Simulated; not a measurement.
# Photoemission of amorphous P2O5, part 4 of 7

How wide do site differences make the core lines of amorphous P2O5?

DFT, PBEsol, plane-wave PAW, default files, scalar-relativistic.

So far. Step 4 (Dynamics at 1210 K): Beyond half the shortest lattice vector, 4.3 Å, g(r) counts periodic images.

## (5) Dynamics at 300 K

A short run with the thermostat set to 300 K, starting from rest and too brief to equilibrate, lets it settle further; the cutoff and mesh are cut down, since only a plausible structure is wanted.

Input file input.yaml:

```yaml
crystal:
  lattice:
    - [8.503513305, 0.0, 0.0]
    - [0.0, 8.503513305, 0.0]
    - [0.0, 0.0, 8.503513305]
  atoms:
    - { symbol: P, position: [0.3518988511, 0.326657053, 0.3903386436] }
    - { symbol: P, position: [0.5160948304, 1.0565764364, 0.6626773959] }
    - { symbol: P, position: [0.6809909363, 0.3569309042, 0.6811137799] }
    - { symbol: P, position: [0.0163908248, 0.0297586894, 0.9276607778] }
    - { symbol: P, position: [0.6602852476, 0.2505017649, 0.2423534659] }
    - { symbol: P, position: [0.0532361371, -0.0357821606, 0.3936573513] }
    - { symbol: P, position: [0.4321060857, 0.4758576547, 0.0810838192] }
    - { symbol: P, position: [0.9131123407, 0.511391914, 0.4605606336] }
    - { symbol: P, position: [1.0023903266, 0.4338961547, 0.8124622355] }
    - { symbol: P, position: [0.3348714734, 0.3286163028, 0.7958217451] }
    - { symbol: P, position: [0.663595991, 0.9327401956, 0.9536636914] }
    - { symbol: P, position: [0.6511913928, 0.6971944326, 0.5726942863] }
    - { symbol: O, position: [0.4110468809, 0.160386665, 0.7818802763] }
    - { symbol: O, position: [0.8221110335, 0.6760962407, 0.5063804317] }
    - { symbol: O, position: [1.0380031596, 0.4736639527, 0.3102221963] }
    - { symbol: O, position: [0.6541998199, 0.1621525165, 0.5928839078] }
    - { symbol: O, position: [0.6106006666, 0.9555071388, 0.7641438833] }
    - { symbol: O, position: [0.6793331786, 0.7687783443, -0.0023006255] }
    - { symbol: O, position: [0.4399056512, 0.4161042023, 0.520610935] }
    - { symbol: O, position: [0.3121823947, 0.8808720905, 0.2372277879] }
    - { symbol: O, position: [0.09555226, 0.2706751876, 0.8475355026] }
    - { symbol: O, position: [0.423212955, 0.9798814582, 0.5323919955] }
    - { symbol: O, position: [0.1326287835, 0.2347171618, 0.1487981578] }
    - { symbol: O, position: [0.0952221909, 0.9042672829, 0.0374348458] }
    - { symbol: O, position: [1.0256614926, 0.551804519, 0.9239819976] }
    - { symbol: O, position: [0.3198893114, 0.4485913177, 0.2491182695] }
    - { symbol: O, position: [0.8427633437, 1.0166014704, 0.8894050878] }
    - { symbol: O, position: [1.0261109071, 0.5201375401, 0.6175281874] }
    - { symbol: O, position: [0.4112708026, 0.6225012185, -0.0121735869] }
    - { symbol: O, position: [-0.2633570554, 0.4145597642, 0.5107578181] }
    - { symbol: O, position: [0.8417276103, 0.33807144, 0.775549653] }
    - { symbol: O, position: [0.592805206, 0.4199116415, 1.1391054282] }
    - { symbol: O, position: [0.6636877162, 0.5865142534, 0.7057079606] }
    - { symbol: O, position: [0.9758886025, 0.0838915581, 0.4875095251] }
    - { symbol: O, position: [-0.1414195684, 0.4667428295, 0.2786654908] }
    - { symbol: O, position: [0.2521874342, 0.0007270191, 0.287476925] }
    - { symbol: O, position: [-0.0750786045, 0.9146870736, 0.2751358123] }
    - { symbol: O, position: [0.5025775054, 0.191677426, 0.3172555117] }
    - { symbol: O, position: [-0.0131505492, 0.2071580366, 0.0968657827] }
    - { symbol: O, position: [0.1324999381, 0.8355700503, 0.4912318902] }
    - { symbol: O, position: [0.5759582168, 0.0662234998, 0.0434484685] }
    - { symbol: O, position: [0.3637957817, 0.3342984099, -0.0116942239] }
kpoints:
  mp_grid: { grid: [1, 1, 1] }
scf:
  occupations: { method: fermi_dirac, width: 0.1 }
  n_extra_bands: 27
hamiltonian:
  xc: pbesol
  pseudopotentials: { kind: paw }
output:
  forces: true
basis:
  ecutwfc: 320
md:
  timestep: 1.5
  n_steps: 80
  ensemble: nvt_langevin
  temperature: 300
  seed: 2
```

Run with:

```console
$ dft run input.yaml --threads 8 --pin off --max-ram 40960MiB --backend cuda --events-out ev --progress --plain --runs-dir out
```

Numbers of over 12 decimals in the logs are rounded to 6 here.

The log of the run:

```text
[...]
Crystal: 42 atoms, lattice volume = 614.887 Å³
Basis set: ecut = 320 eV, 8025 PW (Γ), exchange–correlation on 100×100×100 points (8 copies of the dense FFT grid, shifted against one another)
Bands: 147, of which v1, the nominal top of the filled ones, is band 120 counted from 1 (119 counted from 0)
Symmetry: 1 space group operations
k-points: 1
[...]
SCF iter   1: F=—  HF=-25671.199274 eV  |F-HF|=—  |Δ(HF+E_count)|=         —  Δρ=2.73e-2  dr2=4.12e0  ethr=1.77e-3  ⟨swp⟩=8.0  Hψ=770  notcnv=0  defer=15
[...]
SCF iter   2: F=—  HF=-25671.206933 eV  |F-HF|=—  |Δ(HF+E_count)|=   7.66e-3  Δρ=2.49e-2  dr2=4.41e0  ethr=1.72e-3  ⟨swp⟩=3.0  Hψ=300  notcnv=0  defer=15
[...]
SCF iter  20: F=-25670.604068 eV  HF=-25670.604068 eV  |F-HF|=1.92e-8  |Δ(HF+E_count)|=   7.56e-9  Δρ=1.91e-6  dr2=2.49e-8  ethr=1.75e-11  ⟨swp⟩=4.0  Hψ=424  notcnv=0
SCF 1 converged in 20 iterations: F = -25670.604068 eV  dr2 = 2.49e-8
[...]
md step     0: t =     0.00 fs  T =     0.0 K  F+E_penalty+E_count = -25670.60406772 eV  E_kin = 0.000000 eV  (20 SCF iters)
[...]
SCF 2 converged in 12 iterations: F = -25670.814440 eV  dr2 = 3.11e-8
[...]
md step     1: t =     1.50 fs  T =    47.3 K  F+E_penalty+E_count = -25670.81443994 eV  E_kin = 0.256527 eV  (12 SCF iters)
[...]
md step     2: t =     3.00 fs  T =   150.6 K  F+E_penalty+E_count = -25671.36504542 eV  E_kin = 0.817817 eV  (14 SCF iters)
[... from here on, the SCF cycles and remarks between the steps are left out ...]
md step     3: t =     4.50 fs  T =   287.0 K  F+E_penalty+E_count = -25672.07870044 eV  E_kin = 1.558140 eV  (15 SCF iters)
md step     4: t =     6.00 fs  T =   399.6 K  F+E_penalty+E_count = -25672.76245476 eV  E_kin = 2.169538 eV  (16 SCF iters)
md step     5: t =     7.50 fs  T =   502.9 K  F+E_penalty+E_count = -25673.29853852 eV  E_kin = 2.730281 eV  (11 SCF iters)
md step     6: t =     9.00 fs  T =   570.7 K  F+E_penalty+E_count = -25673.66241637 eV  E_kin = 3.098104 eV  (9 SCF iters)
md step     7: t =    10.50 fs  T =   601.4 K  F+E_penalty+E_count = -25673.89116493 eV  E_kin = 3.264685 eV  (12 SCF iters)
md step     8: t =    12.00 fs  T =   628.0 K  F+E_penalty+E_count = -25674.07099862 eV  E_kin = 3.409177 eV  (11 SCF iters)
md step     9: t =    13.50 fs  T =   663.9 K  F+E_penalty+E_count = -25674.27715459 eV  E_kin = 3.604320 eV  (10 SCF iters)
md step    10: t =    15.00 fs  T =   701.3 K  F+E_penalty+E_count = -25674.55129195 eV  E_kin = 3.807252 eV  (15 SCF iters)
md step    11: t =    16.50 fs  T =   758.2 K  F+E_penalty+E_count = -25674.88453899 eV  E_kin = 4.116230 eV  (12 SCF iters)
md step    12: t =    18.00 fs  T =   814.1 K  F+E_penalty+E_count = -25675.20716658 eV  E_kin = 4.419864 eV  (11 SCF iters)
md step    13: t =    19.50 fs  T =   846.7 K  F+E_penalty+E_count = -25675.46142535 eV  E_kin = 4.596555 eV  (11 SCF iters)
md step    14: t =    21.00 fs  T =   848.7 K  F+E_penalty+E_count = -25675.62989195 eV  E_kin = 4.607574 eV  (11 SCF iters)
md step    15: t =    22.50 fs  T =   856.3 K  F+E_penalty+E_count = -25675.73805064 eV  E_kin = 4.648696 eV  (10 SCF iters)
md step    16: t =    24.00 fs  T =   826.3 K  F+E_penalty+E_count = -25675.81674643 eV  E_kin = 4.485689 eV  (13 SCF iters)
md step    17: t =    25.50 fs  T =   829.2 K  F+E_penalty+E_count = -25675.90138671 eV  E_kin = 4.501524 eV  (11 SCF iters)
md step    18: t =    27.00 fs  T =   820.8 K  F+E_penalty+E_count = -25675.99970992 eV  E_kin = 4.455840 eV  (13 SCF iters)
md step    19: t =    28.50 fs  T =   790.9 K  F+E_penalty+E_count = -25676.09204087 eV  E_kin = 4.293568 eV  (12 SCF iters)
md step    20: t =    30.00 fs  T =   786.0 K  F+E_penalty+E_count = -25676.16277448 eV  E_kin = 4.267086 eV  (19 SCF iters)
md step    21: t =    31.50 fs  T =   762.5 K  F+E_penalty+E_count = -25676.19333712 eV  E_kin = 4.139368 eV  (11 SCF iters)
md step    22: t =    33.00 fs  T =   754.4 K  F+E_penalty+E_count = -25676.18846411 eV  E_kin = 4.095306 eV  (10 SCF iters)
md step    23: t =    34.50 fs  T =   726.4 K  F+E_penalty+E_count = -25676.17259821 eV  E_kin = 3.943368 eV  (13 SCF iters)
md step    24: t =    36.00 fs  T =   723.6 K  F+E_penalty+E_count = -25676.18620102 eV  E_kin = 3.928368 eV  (11 SCF iters)
md step    25: t =    37.50 fs  T =   702.0 K  F+E_penalty+E_count = -25676.25369828 eV  E_kin = 3.811327 eV  (12 SCF iters)
md step    26: t =    39.00 fs  T =   716.8 K  F+E_penalty+E_count = -25676.37602302 eV  E_kin = 3.891271 eV  (12 SCF iters)
md step    27: t =    40.50 fs  T =   751.2 K  F+E_penalty+E_count = -25676.56282810 eV  E_kin = 4.078462 eV  (13 SCF iters)
md step    28: t =    42.00 fs  T =   766.9 K  F+E_penalty+E_count = -25676.79291032 eV  E_kin = 4.163562 eV  (13 SCF iters)
md step    29: t =    43.50 fs  T =   800.7 K  F+E_penalty+E_count = -25677.03646875 eV  E_kin = 4.346812 eV  (12 SCF iters)
md step    30: t =    45.00 fs  T =   838.4 K  F+E_penalty+E_count = -25677.27523345 eV  E_kin = 4.551793 eV  (16 SCF iters)
md step    31: t =    46.50 fs  T =   847.1 K  F+E_penalty+E_count = -25677.46694777 eV  E_kin = 4.598953 eV  (11 SCF iters)
md step    32: t =    48.00 fs  T =   825.8 K  F+E_penalty+E_count = -25677.58236754 eV  E_kin = 4.482973 eV  (12 SCF iters)
md step    33: t =    49.50 fs  T =   846.4 K  F+E_penalty+E_count = -25677.62011789 eV  E_kin = 4.594823 eV  (13 SCF iters)
md step    34: t =    51.00 fs  T =   847.8 K  F+E_penalty+E_count = -25677.57392901 eV  E_kin = 4.602723 eV  (10 SCF iters)
md step    35: t =    52.50 fs  T =   783.4 K  F+E_penalty+E_count = -25677.43709344 eV  E_kin = 4.253073 eV  (10 SCF iters)
md step    36: t =    54.00 fs  T =   725.6 K  F+E_penalty+E_count = -25677.25304789 eV  E_kin = 3.939150 eV  (12 SCF iters)
md step    37: t =    55.50 fs  T =   662.9 K  F+E_penalty+E_count = -25677.07908787 eV  E_kin = 3.598641 eV  (11 SCF iters)
md step    38: t =    57.00 fs  T =   609.2 K  F+E_penalty+E_count = -25676.94884050 eV  E_kin = 3.307329 eV  (11 SCF iters)
md step    39: t =    58.50 fs  T =   579.1 K  F+E_penalty+E_count = -25676.88937971 eV  E_kin = 3.143693 eV  (10 SCF iters)
[...]
SCF iter  16: F=-25676.907597 eV  HF=-25676.907597 eV  |F-HF|=6.12e-9  |Δ(HF+E_count)|=   3.25e-9  Δρ=1.51e-6  dr2=1.34e-8  ethr=1.75e-11  ⟨swp⟩=5.0  Hψ=474  notcnv=0
SCF 41 converged in 16 iterations: F = -25676.907597 eV  dr2 = 1.34e-8
[...]
md step    40: t =    60.00 fs  T =   595.8 K  F+E_penalty+E_count = -25676.90759722 eV  E_kin = 3.234521 eV  (16 SCF iters)
[...]
SCF iter   1: F=—
```

Elapsed: 23 s, on 1 × NVIDIA GB200 with 8 threads of Arm Neoverse V2, shared host; peak memory 1.1 GiB.

The trajectory, sampled:

| time (fs) | T (K) | potential (meV/atom) |
| --- | --- | --- |
| 0.0 | 0 | 0.0 |
| 9.0 | 571 | -72.8 |
| 15.0 | 701 | -94.0 |
| 24.0 | 826 | -124.1 |
| 33.0 | 754 | -133.0 |
| 39.0 | 717 | -137.4 |
| 48.0 | 826 | -166.1 |
| 57.0 | 609 | -151.1 |
| 63.0 | 615 | -154.9 |
| 72.0 | 699 | -176.3 |
| 81.0 | 809 | -203.0 |
| 87.0 | 848 | -215.0 |
| 96.0 | 720 | -208.0 |
| 105.0 | 669 | -214.4 |
| 111.0 | 717 | -228.1 |
| 120.0 | 637 | -234.0 |

Mean square displacement at the end: P 0.19 Å², O 0.29 Å².

From the last frames. Pair distribution g(r) against r; read off at these points:

| r (Å) | O–O | O–P | P–P |
| --- | --- | --- | --- |
| 0.04 | 0 | 0 | 0 |
| 0.26 | 0 | 0 | 0 |
| 0.41 | 0 | 0 | 0 |
| 0.63 | 0 | 0 | 0 |
| 0.86 | 0 | 0 | 0 |
| 1.08 | 0 | 0 | 0 |
| 1.23 | 0.606 | 0 | 0 |
| 1.45 | 0 | 6.07 | 0 |
| 1.67 | 0 | 7.01 | 0 |
| 1.90 | 0 | 0 | 0 |
| 2.05 | 0.305 | 0.109 | 0 |
| 2.27 | 0.319 | 0 | 0 |
| 2.49 | 2.50 | 0.257 | 0 |
| 2.57 | 3.19 | 0.416 | 0 |
| 2.64 | 1.96 | 0.458 | 0.655 |
| 2.86 | 1.20 | 0.306 | 3.48 |
| 3.09 | 0.824 | 1.03 | 0.838 |
| 3.24 | 1.29 | 1.16 | 0.218 |
| 3.31 | 1.18 | 0.854 | 0.937 |
| 3.46 | 0.671 | 0.839 | 0.286 |
| 3.68 | 0.970 | 0.993 | 0.757 |
| 3.91 | 0.838 | 1.99 | 0.748 |
| 4.06 | 0.655 | 1.21 | 0.764 |
| 4.28 | 1.13 | 1.15 | 1.06 |
| 4.50 | 1.07 | 0.834 | 0.113 |
| 4.65 | 1.50 | 0.887 | 1.16 |
| 4.72 | 1.15 | 0.644 | 1.99 |
| 4.87 | 1.37 | 1.05 | 1.01 |
| 5.10 | 0.977 | 0.607 | 1.10 |
| 5.25 | 1.17 | 0.888 | 0.747 |
| 5.32 | 1.11 | 0.839 | 0.968 |
| 5.54 | 0.963 | 1.25 | 1.04 |
| 5.69 | 1.05 | 1.25 | 0.740 |
| 5.92 | 0.841 | 1.23 | 0.946 |

Beyond half the shortest lattice vector, 4.3 Å, g(r) counts periodic images.

This step gave:

* free energy: -25680.4322 eV
* energy at zero smearing: -25680.2995 eV
* smearing term TS: 0.2654 eV
* Fermi energy: 2.626 eV
* gap by band count: 0.1823 eV

(Continued in part 5 of 7.)

[Logs are printed without paths, hosts, clocks, repeated set-up lines and the standing remarks that a program may print on its own settings, such as how far it seeks lower states.]

[Hosts, paths, dates, database ids (printed as entryN), source tags and the programs' standing remarks are cut or masked in the printed files.]

[Maps of the electrostatic potential energy from the program leave out the sawtooth potential of an applied field or a dipole correction, so their vacuum need not be flat; work functions include it.]
